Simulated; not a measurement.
# Sc2C monolayer: vibrational entropy S against temperature, fitted and tested on a withheld row

System: Sc2C monolayer, 1 C and 2 Sc in the cell. Cell as run: a = 3.277, b = 3.277, c = 28.600 Å, angles 90.0, 90.0, 120.0°, 3 atoms. From the study “Sc2C monolayer: phonons and vibrational spectra”.

Method: DFT PBEsol, scalar-relativistic, plane waves, PAW; PAW set soft_1. Settings shared by all rows: cutoff 420 eV, 18×18×1 k-mesh, 6×6×1 q-mesh, Methfessel-Paxton occupations, smearing width 0.2 eV, PAW set soft 1. Values taken over the cell's volume include its vacuum. The program's warnings: eigensolver not converged and symmetry narrowed by fft grid. In a sheet or slab the interpolated bending branch near Γ is rough, since the rotational sum rule isn't imposed. A phonon run warned that its eigensolver left some bands unconverged in a pass. The starting cell was built on a prototype and not taken from a measurement. These are harmonic frequencies at zero temperature: anharmonic shifts, linewidths and thermal expansion are left out.

Harmonic thermodynamic functions per atom, from the density of states. Interpolated from a 6×6×1 q mesh.

Computed values, one withheld:

| temperature (K) | vibrational entropy S (J/mol-atom/K) |
| --- | --- |
| 0 | 0.00 |
| 100 | 5.35 |
| 200 | 14.56 |
| 300 | ? |
| 400 | 28.51 |
| 500 | 33.60 |
| 600 | 37.88 |
| 700 | 41.56 |
| 800 | 44.78 |
| 900 | 47.65 |
| 1000 | 50.22 |

Q: Fit the rows given and predict the vibrational entropy S at temperature = 300 K.

**Law.** At high temperature the harmonic entropy is S = 3R [ln(T/θ₀) + 1] + b/T², with kθ₀ the geometric mean of ħω, so S − 3R ln T is a straight line in 1/T² (3R = 24.943 J/(mol K), T in K). Only rows from 300 K up are used. In symbols, S − 3R ln T = c0 + c1 (10⁴/T²), with vibrational entropy S in J/mol-atom/K.

**Fit.** Least squares on 7 rows: the means are 0.026951 for 10⁴/T² and -121.706 for S − 3R ln T; the sums about the means are Sxx = 0.00210642 and Sxy = 0.0459621. So c1 = Sxy/Sxx = 21.82 and c0 = -121.706 − c1 × 0.026951 = -122.294.

| temperature (K) | 10⁴/T² | S − 3R ln T | computed | fit | computed − fit |
| --- | --- | --- | --- | --- | --- |
| 400 | 0.0625 | -120.9375 | 28.51 | 28.517 | -0.007 |
| 500 | 0.04 | -121.4135 | 33.60 | 33.592 | 0.008 |
| 600 | 0.027778 | -121.6812 | 37.88 | 37.873 | 0.007 |
| 700 | 0.020408 | -121.8462 | 41.56 | 41.558 | 0.002 |
| 800 | 0.015625 | -121.9569 | 44.78 | 44.784 | -0.004 |
| 900 | 0.012346 | -122.0249 | 47.65 | 47.650 | 0.000 |
| 1000 | 0.01 | -122.0829 | 50.22 | 50.227 | -0.007 |

The intercept is 3R (1 − ln θ₀), so θ₀ = exp(1 − c0/3R) = 366 K, or 254 cm⁻¹.

**Prediction.** At temperature = 300 K, 10⁴/T² = 0.11111, the fit gives S − 3R ln T = -119.8696, so the law predicts 22.402 J/mol-atom/K. The computed value is 22.30 J/mol-atom/K, 0.102 below the prediction (0.5 % of it). The row lies beyond the fitted rows, so this is an extrapolation.

So the prediction fails: the law follows the fitted rows but not this one.

Run time: 10 min on 8 threads of Arm Neoverse V2, shared host (DFPT phonons, PBEsol, Sc2C, 3 atoms, k-mesh 18×18×1, cutoff 420 eV, q-mesh 6×6×1).

[Hosts, paths, dates, database ids (printed as entryN), source tags and the programs' standing remarks are cut or masked in the printed files.]
